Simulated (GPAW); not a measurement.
## B/Au(110): dipole along the normal against field, fitted and tested on a withheld row

System: B/Au(110), 5 Au and 1 B in the cell. Cell as run: a = 4.080, b = 2.885, c = 20.270 Å, angles 90.0, 90.0, 90.0°, 6 atoms. From the study “B/Au(110) in an electric field”.

Method: GPAW, PAW setups; slab in vacuum, relaxation; induced dipole against applied field (GPAW 26.7.0). Settings shared by all rows: cutoff 500 eV. The in-plane lattice was kept as typed, which isn't the functional's own and leaves some strain; spin-orbit coupling and temperature are left out.

The table, with one value held back:

| field (V/Å) | dipole along the normal (e·Å) |
| --- | --- |
| -0.2 | -0.1373 |
| -0.1 | -0.0759 |
| -0.05 | -0.0452 |
| 0 | -0.0147 |
| 0.05 | 0.0163 |
| 0.1 | 0.0470 |
| 0.2 | 0.1085 |
| 0.3 | ? |

**Question.** Fit the rows given and predict the dipole along the normal at field = 0.3 V/Å.

**Law.** In a weak field the induced dipole is proportional to the field, so the points should lie on a straight line whose intercept is the permanent dipole. In symbols, p = c0 + c1 F, with dipole along the normal in e·Å.

**Fit.** Least squares on 7 rows: the means are -3.9651e-18 for F and -0.0144714 for the value; the sums about the means are Sxx = 0.105 and Sxy = 0.064525. So c1 = Sxy/Sxx = 0.614524 and c0 = -0.0144714 − c1 × (-3.9651e-18) = -0.014471.

| field (V/Å) | computed | fit | computed − fit |
| --- | --- | --- | --- |
| -0.2 | -0.1373 | -0.13738 | 0.00008 |
| -0.1 | -0.0759 | -0.07592 | 0.00002 |
| -0.05 | -0.0452 | -0.04520 | 0.00000 |
| 0 | -0.0147 | -0.01447 | -0.00023 |
| 0.05 | 0.0163 | 0.01626 | 0.00004 |
| 0.1 | 0.0470 | 0.04698 | 0.00002 |
| 0.2 | 0.1085 | 0.10843 | 0.00007 |

The slope, 0.615 e Å²/V, is the response of the cell; times 14.40 eV Å it is a polarisability volume α of 8.85 Å³. Over the cell's area of 11.77 Å², 4πα/A = 9.45 Å, which in a slab model is d (1 − 1/ε).

**Prediction.** At field = 0.3 V/Å the law predicts 0.16989 e·Å. The computed value is 0.1701 e·Å, 0.00021 above the prediction (0.1 % of it). The row lies beyond the fitted rows, so this is an extrapolation. The miss is 2.2 times the rms residual of the fit, 0.00010.

Measured cost of this study's runs, whether or not they are used above (GPAW, whole script, PBE, BAu5, 6 atoms, k-mesh 8×11, cutoff 500 eV): 8 runs, 6.9 to 10 min each, on 1 thread of Arm Neoverse V1, shared host.

[Hosts, paths, dates, database ids (printed as entryN), source tags and the programs' standing remarks are cut or masked in the printed files.]
